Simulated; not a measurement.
# Li on Mg(0001), fcc start, 2x2 cell: photoemission fingerprints, part 4 of 4

What would XPS and UPS show for Li on Mg(0001), fcc start, 2x2 cell?

DFT, PBE, plane-wave PAW, default files, scalar-relativistic.

So far, work function, upper face (eV): step 2 (the clean face) 3.76; step 3 (relaxation) 2.19; step 4 (layer-resolved bands, DOS and potential) 2.19.

### 6. Z+1 stand-in on atom 5

System of this step: LiMg15Al. The cell holds 17 atoms: 1 Li, 15 Mg and 1 Al. Cell: a = 6.380 Å, b = 6.380 Å, c = 24.435 Å, α = 90.0°, β = 90.0°, γ = 60.0°. It derives from Mg. Regions: ad, 1 atom (1 Li); L1, 4 atoms (3 Mg and 1 Al); L2, 4 atoms (4 Mg); L3, 4 atoms (4 Mg); rest, 4 atoms (4 Mg). Vacuum lies along c.

The same swap on atom 5.

input.yaml

```yaml
crystal:
  lattice:
    - [6.38, 0.0, 0.0]
    - [3.19, 5.5252420761, 0.0]
    - [0.0, 0.0, 24.435]
  atoms:
    - { symbol: Li, position: [0.168801145, 0.1666519441, 0.7171988287] }
    - { symbol: Mg, position: [-0.0016994247, -0.0017649168, 0.6246586639] }
    - { symbol: Mg, position: [0.5039252734, -0.0019328214, 0.6244354321] }
    - { symbol: Mg, position: [-0.0017888842, 0.5037029383, 0.6245473169] }
    - { symbol: Al, position: [0.4999762421, 0.4999966514, 0.6343429084] }
    - { symbol: Mg, position: [0.8318263102, 0.3340758906, 0.5197630142] }
    - { symbol: Mg, position: [0.3340654325, 0.3340924719, 0.5197001329] }
    - { symbol: Mg, position: [0.83343753, 0.8333355742, 0.518747498] }
    - { symbol: Mg, position: [0.3340585868, 0.8318338474, 0.5197309297] }
    - { symbol: Mg, position: [0.0, 0.0, 0.413136894] }
    - { symbol: Mg, position: [0.5, 0.0, 0.413136894] }
    - { symbol: Mg, position: [0.0, 0.5, 0.413136894] }
    - { symbol: Mg, position: [0.5, 0.5, 0.413136894] }
    - { symbol: Mg, position: [0.833333333, 0.333333333, 0.306936771] }
    - { symbol: Mg, position: [0.333333333, 0.333333333, 0.306936771] }
    - { symbol: Mg, position: [0.833333333, 0.833333333, 0.306936771] }
    - { symbol: Mg, position: [0.333333333, 0.833333333, 0.306936771] }
kpoints:
  mp_grid: { grid: [6, 6, 1] }
scf:
  occupations: { method: fermi_dirac, width: 0.05 }
  n_extra_bands: 16
hamiltonian:
  xc: pbe
  pseudopotentials: { kind: paw }
output:
  forces: true
  write_potential: true
  volumetric_format: []
efield:
  axis: 3
  dipole_correction: true
```

Command:

```console
$ dft run input.yaml --threads 8 --pin off --max-ram 20480MiB --backend cpu --events-out ev --progress --plain --runs-dir out
```

Numbers of over 12 decimals in the logs are rounded to 6 here.

Log:

```text
[...]
Crystal: 17 atoms, lattice volume = 861.359 Å³
Basis set: ecut = 420 eV, 16869 PW (Γ), exchange–correlation on 90×90×360 points (8 copies of the dense FFT grid, shifted against one another)
Bands: 94, of which v1, the nominal top of the filled ones, is band 78 counted from 1 (77 counted from 0)
Symmetry: 1 space group operations
[...]
k-point 1: bands = [... 74 lower, -0.1806, 0.0636, 0.0859, 0.3206, 0.5472, 0.8598, 1.2073, 1.3528, ... 12 higher]
  k-point 2: bands = [... 74 lower, -0.1139, 0.0382, 0.8686, 0.8712, 1.2194, 1.4753, 1.6716, 1.7234, ... 12 higher]
  k-point 19: bands = [... 74 lower, -0.3535, 0.5442, 0.6722, 1.1521, 1.2101, 2.0604, 2.2271, 2.3166, ... 12 higher]
[key lines of the parts left out:]
SCF converged after 6 iterations
Free energy (F): -29596.217542 eV
Fermi energy:    0.882292 eV
Dipole field:    D = 0.064041 V/Å  (p = 0.304846 e·Å, saw-weighted, corrected)
Work function:   Φ+ = 2.1115 eV   Φ− = 3.6762 eV
```

Elapsed: 16 s, on 8 threads of Intel Xeon at 2.60GHz (Ice Lake), shared host; peak memory 3.6 GiB.

This step gave:

```yaml
free_energy: -29596.2175 eV
energy_at_zero_smearing: -29596.1795 eV
smearing_term_ts: 0.07603 eV
fermi_energy: 0.8823 eV
```

### 7. Z+1 stand-in on atom 10

System of this step: LiMg15Al. The cell holds 17 atoms: 1 Li, 15 Mg and 1 Al. Its edges and angles: a = 6.380 Å, b = 6.380 Å, c = 24.435 Å, α = 90.0°, β = 90.0°, γ = 60.0°. It derives from Mg. Regions: ad, 1 atom (1 Li); L1, 4 atoms (4 Mg); L2, 4 atoms (4 Mg); L3, 4 atoms (1 Al and 3 Mg); rest, 4 atoms (4 Mg). Vacuum lies along c.

The same swap on atom 10.

Edit input.yaml of step 6 so:

```diff
@@ -10,3 +10,3 @@
     - { symbol: Mg, position: [-0.0017888842, 0.5037029383, 0.6245473169] }
-    - { symbol: Al, position: [0.4999762421, 0.4999966514, 0.6343429084] }
+    - { symbol: Mg, position: [0.4999762421, 0.4999966514, 0.6343429084] }
     - { symbol: Mg, position: [0.8318263102, 0.3340758906, 0.5197630142] }
@@ -15,3 +15,3 @@
     - { symbol: Mg, position: [0.3340585868, 0.8318338474, 0.5197309297] }
-    - { symbol: Mg, position: [0.0, 0.0, 0.413136894] }
+    - { symbol: Al, position: [0.0, 0.0, 0.413136894] }
     - { symbol: Mg, position: [0.5, 0.0, 0.413136894] }
```

Log:

```text
[...]
Crystal: 17 atoms, lattice volume = 861.359 Å³
Basis set: ecut = 420 eV, 16869 PW (Γ), exchange–correlation on 90×90×360 points (8 copies of the dense FFT grid, shifted against one another)
Bands: 94, of which v1, the nominal top of the filled ones, is band 78 counted from 1 (77 counted from 0)
Symmetry: 1 space group operations
[...]
k-point 1: bands = [... 74 lower, -0.1923, 0.0886, 0.1464, 0.4074, 0.7401, 0.8657, 1.2005, 1.3405, ... 12 higher]
  k-point 2: bands = [... 74 lower, -0.0968, 0.0305, 0.6968, 0.7675, 1.3300, 1.4356, 1.6954, 1.7579, ... 12 higher]
  k-point 19: bands = [... 74 lower, -0.2460, 0.5217, 0.6713, 1.0253, 1.2653, 2.0330, 2.1423, 2.2649, ... 12 higher]
[key lines of the parts left out:]
SCF converged after 6 iterations
Free energy (F): -29596.553413 eV
Fermi energy:    0.867052 eV
Dipole field:    D = 0.062767 V/Å  (p = 0.298783 e·Å, saw-weighted, corrected)
Work function:   Φ+ = 2.1477 eV   Φ− = 3.6814 eV
```

It took 17 s on 8 threads; peak memory 3.6 GiB.

Numbers from this step:

```yaml
free_energy: -29596.5534 eV
energy_at_zero_smearing: -29596.5259 eV
smearing_term_ts: 0.05501 eV
fermi_energy: 0.8671 eV
```

### 8. Shifts from the Z+1 runs

An atom with a screened core hole acts like the next element, so the difference of two such total energies is the shift between the two sites; positive is more bound. Shifts count from the last listed atom of each element.

```
atom   region  replaced by  shell meant  free energy (eV)  shift (eV)
 Mg3  layer 1           Al           2p        -29596.471       +0.08
 Mg5  layer 1           Al           2p        -29596.218       +0.34
Mg10  layer 3           Al           2p        -29596.553       +0.00
```

The stand-in's nearest image is 6.4 Å away. The method gives no absolute levels and the same shift for every shell of an atom.

### 9. Other settings: scf.initial_density.chi_scale = 0.0

This step: DFT, PBE, plane-wave PAW, default files, scalar-relativistic; changed: scf.initial_density.chi_scale = 0.0.

System of this step: LiMg16. The cell holds 17 atoms: 1 Li and 16 Mg. Its edges and angles: a = 6.380 Å, b = 6.380 Å, c = 24.435 Å, α = 90.0°, β = 90.0°, γ = 60.0°. It derives from Mg. How the cell was made: adsorbate; added: Li; site: fcc; coverage 0.25 monolayer; cell: 2x2; on one face. Regions: ad, 1 atom (1 Li); L1, 4 atoms (4 Mg); L2, 4 atoms (4 Mg); L3, 4 atoms (4 Mg); rest, 4 atoms (4 Mg). Vacuum lies along c.

Some settings are changed to see whether the read-outs move.

Edit input.yaml of step 7 so:

```diff
@@ -15,3 +15,3 @@
     - { symbol: Mg, position: [0.3340585868, 0.8318338474, 0.5197309297] }
-    - { symbol: Al, position: [0.0, 0.0, 0.413136894] }
+    - { symbol: Mg, position: [0.0, 0.0, 0.413136894] }
     - { symbol: Mg, position: [0.5, 0.0, 0.413136894] }
@@ -27,3 +27,4 @@
   occupations: { method: fermi_dirac, width: 0.05 }
-  n_extra_bands: 16
+  n_extra_bands: 25
+  initial_density: { chi_scale: 0.0 }
 hamiltonian:
@@ -35,2 +36,13 @@
   volumetric_format: []
+  dos:
+    projected:
+      site_lists:
+        adsorbate: [0]
+        layer_1: [1, 2, 3, 4]
+        layer_2: [5, 6, 7, 8]
+        layer_3: [9, 10, 11, 12]
+        other_layers: [13, 14, 15, 16]
+    de: 0.05
+    e_range: [-30, 12]
+    method: { smearing: { sigma: 0.15, scheme: gaussian } }
 efield:
```

Log:

```text
[...]
Crystal: 17 atoms, lattice volume = 861.359 Å³
Basis set: ecut = 420 eV, 16869 PW (Γ), exchange–correlation on 90×90×360 points (8 copies of the dense FFT grid, shifted against one another)
Bands: 107, of which v1, the nominal top of the filled ones, is band 82 counted from 1 (81 counted from 0)
Symmetry: 1 space group operations
[...]
k-points: 20 of 36 (time reversal used)
[...]
SCF iter   1: F=—  HF=-30983.768038 eV  |F-HF|=—  |Δ(HF+E_count)|=         —  Δρ=1.03e-2  dr2=7.35e0  ethr=3.10e-3  p=0.026 e·Å  D=5.47e-3 V/Å  ΔV_dip=-0.13 eV  dr2_dipole=9.20e-3  V_vac-E_F(+/−)=4.66/4.80 eV  ⟨swp⟩=11.2  Hψ=11118  notcnv=0  defer=59
[...]
SCF iter   8: F=-30982.904940 eV  HF=-30982.904940 eV  |F-HF|=2.52e-8  |Δ(HF+E_count)|=   6.95e-8  Δρ=8.41e-7  dr2=2.22e-8  ethr=6.13e-11  p=0.295 e·Å  D=6.20e-2 V/Å  ΔV_dip=-1.51 eV  dr2_dipole=6.32e-9  V_vac-E_F(+/−)=2.19/3.71 eV  ⟨swp⟩=24.0  Hψ=17981  notcnv=0
[...]
SCF 1 converged in 8 iterations: F = -30982.904940 eV  dr2 = 2.22e-8
[...]
SCF converged after 8 iterations
Free energy (F): -30982.904940 eV
[...]
Internal energy: -30982.828538 eV  (E = F + TS)
E sigma→0 (E₀):  -30982.866739 eV
Entropy (-TS):   -0.076401 eV (-4.494 meV/atom)
Fermi energy:    0.879498 eV
Dipole field:    D = 0.062038 V/Å  (p = 0.295311 e·Å, saw-weighted, corrected)
Work function:   Φ+ = 2.1914 eV   Φ− = 3.7072 eV
[...]
--- Forces (eV/Å), atoms counted from 1 ---
  atom   1  Li    -0.00141064     0.00006993    -0.00557539
  atom   2  Mg     0.00348858     0.00203790    -0.01083948
  atom   3  Mg    -0.00236546     0.00140180    -0.01241814
  atom   4  Mg     0.00001088    -0.00353123    -0.01151715
  atom   5  Mg    -0.00026744     0.00002720    -0.01198784
  atom   6  Mg    -0.00561789     0.00324189     0.01198094
  atom   7  Mg     0.00577143     0.00331838     0.01262654
  atom   8  Mg     0.00019614    -0.00001333    -0.00884988
  atom   9  Mg     0.00001061    -0.00656249     0.01232106
  atom  10  Mg     0.00430493     0.00282539     0.04707585
  atom  11  Mg    -0.00410515     0.00204225     0.04650675
  atom  12  Mg    -0.00057830    -0.00485275     0.04679876
  atom  13  Mg     0.00053308    -0.00000528     0.05476424
  atom  14  Mg    -0.00499477     0.00281189    -0.04370764
  atom  15  Mg     0.00499573     0.00295707    -0.04390739
  atom  16  Mg     0.00015350    -0.00000097    -0.03951663
  atom  17  Mg    -0.00012525    -0.00576771    -0.04380846
  max |Σ_I F_I| component: 5.39e-5 eV/Å
--- Band table (eV; the first three rows and the last of 20) ---
  k-point 0: bands = [... 78 lower, -0.2761, -0.2434, -0.2433, -0.1838, 0.9429, 1.0243, 1.0268, 1.0963, ... 21 higher]
  k-point 1: bands = [... 78 lower, -0.0683, 0.1734, 0.1820, 0.5671, 0.8795, 0.8847, 1.3471, 1.4079, ... 21 higher]
  k-point 2: bands = [... 78 lower, 0.0119, 0.0998, 0.9256, 0.9556, 1.5227, 1.6862, 1.7556, 1.7848, ... 21 higher]
  k-point 19: bands = [... 78 lower, -0.2064, 0.6512, 0.7335, 1.2235, 1.3406, 2.1786, 2.4528, 2.4696, ... 21 higher]
```

Run time: 21 s. Hardware: 8 threads; peak memory 3.9 GiB; 2.8 min of CPU time.

This step gave:

| Quantity | Value |
| --- | --- |
| free energy | -30982.9049 eV |
| energy at zero smearing | -30982.8667 eV |
| smearing term TS | 0.07640 eV |
| Fermi energy | 0.8795 eV |
| share of occupied states in no projected shell | 0.2647 of the occupied states in the window |

Side by side:

```
                               quantity  this run  base run  difference
         work function, upper face (eV)    2.1921    2.1919      2.0e-4
DOS at the Fermi level (states/eV/cell)    8.5954    8.5955     -1.0e-4
```

The work function move by 0.00 eV at most against the base run, and the converged energy is the same to the last digits.

### 10. Outcome

* work function: 2.19 eV (other face 3.71 eV)
* change from the clean face: -1.57 eV
* Mg core shifts among the listed atoms, from the last listed one: +0.00 to +0.34 eV

**Reading.** The Fermi level of Li on Mg(0001), fcc start, 2x2 cell lies 2.19 eV (other face 3.71 eV) below the vacuum, a change of -1.57 eV from the clean face. No level with weight over 0.3 between −3.0 and 3.0 eV at the labelled points has over 60 % of its weight in the top region and under 6 % in the middle, the test used here for a surface state; levels near these limits can still be surface states of a thicker slab. After relaxation Li1 stands 2.20 Å above the top layer, bonded to 3 Mg atoms at 2.93 Å. The bare lower face differs from the lower face of the clean 1×1 slab by 0.05 eV, a measure of the error from mesh and slab. Core shifts by the Z+1 route: Mg +0.00 to +0.34 eV. Among the sites run, the most bound Mg 2p level is that of Mg5 (layer 1), bonded to 9 Mg; the least bound, 0.34 eV shallower, that of Mg10 (layer 3), bonded to 12 Mg. The slab's own atoms span 8.0 Å, so bulk bands appear as a few quantum-well levels, and states of the two faces can mix. The program warns of density or levels in the vacuum in some of these runs, so vacuum levels and energy differences can be a little off.

[Logs are printed without paths, hosts, clocks, repeated set-up lines and the standing remarks that a program may print on its own settings, such as how far it seeks lower states.]

[Hosts, paths, dates, database ids (printed as entryN), source tags and the programs' standing remarks are cut or masked in the printed files.]

[Maps of the electrostatic potential energy from the program leave out the sawtooth potential of an applied field or a dipole correction, so their vacuum need not be flat; work functions include it.]
